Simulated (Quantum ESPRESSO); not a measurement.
# MnNi3: energy over the lowest, no spin polarisation against volume, fitted and tested on a withheld row

System: MnNi3, 1 Mn and 3 Ni in the cell, space group Pm-3m. From the study “MnNi3: magnetism against volume”.

Method: PBE; plane waves with GBRV 1.5 PBE potentials (Quantum ESPRESSO 7.5). Settings shared by all rows: cutoff 544.23 eV, 8×8×8 k-mesh, fermi-dirac occupations, smearing width 0.05 eV. Only a parallel start was run beside the spinless one, so opposed or spiral orders, which may lie lower, are not probed.

Results; the value marked ? is withheld:

```csv
volume (factor),"energy over the lowest, no spin polarisation (meV an atom)"
0.88,284.0
0.91,261.3
0.94,256.5
0.97,266.8
1,289.1
1.03,321.9
1.06,?
1.09,411.3
1.12,465.3
```

**Question.** Fit the rows given and predict the energy over the lowest, no spin polarisation at volume = 1.06 factor.

**Law.** Energy against volume follows the Birch–Murnaghan form, which is a polynomial in the Eulerian strain: third order, a cubic in t = (V/1)^(−2/3) − 1. In symbols, E = c0 + c1 t + c2 t² + c3 t³, with energy over the lowest, no spin polarisation in meV an atom.

**Fit.** Least squares on 8 rows gives c0 = 289.168, c1 = -1395.96, c2 = 14509.7 and c3 = 5939.79.

```csv
volume (factor),t,computed,fit,computed − fit
0.88,0.088959,284.0,283.99,0.01
0.91,0.064892,261.3,261.30,0.00
0.94,0.042113,256.5,256.56,-0.06
0.97,0.020514,266.8,266.69,0.11
1,0,289.1,289.17,-0.07
1.03,-0.019513,321.9,321.89,0.01
1.09,-0.055833,411.3,411.31,-0.01
1.12,-0.072769,465.3,465.30,0.00
```

The slope vanishes at t = 0.04676, so the minimum lies at V = 1 × (1 + t)^(−3/2) = 0.9337. That is the minimum of this magnetic state alone.

**Prediction.** At volume = 1.06 factor, t = -0.038101, so the law predicts 363.09 meV an atom. The computed value is 362.8 meV an atom, 0.29 below the prediction. The row lies between fitted rows, so this is an interpolation. The miss is 5.7 times the rms residual of the fit, 0.05.

Wall times in the study that this comes from, which may hold more runs than are used here (Quantum ESPRESSO's pw.x, SCF, MnNi3, 4 atoms, k-mesh 8×8×8, cutoff 544.2 eV), all on 4 MPI ranks of Intel Xeon Platinum 8488C (Sapphire Rapids), shared host:

| level | runs | wall time |
| --- | --- | --- |
| PBE, spin-polarised | 9 | 25 to 32 s each |
| PBE | 9 | 12 to 15 s each |

[Logs and program files are shortened in this print: banners, set-up blocks, solver, clock and traceback lines can be left out without a mark of their own.]

[Logs are printed without paths, hosts, clocks, repeated set-up lines and the standing remarks that a program may print on its own settings, such as how far it seeks lower states.]

[Hosts, paths, dates, database ids (printed as entryN), source tags and the programs' standing remarks are cut or masked in the printed files.]

[Where a cell is said to come from a database of computed structures, the database is the Materials Project.]
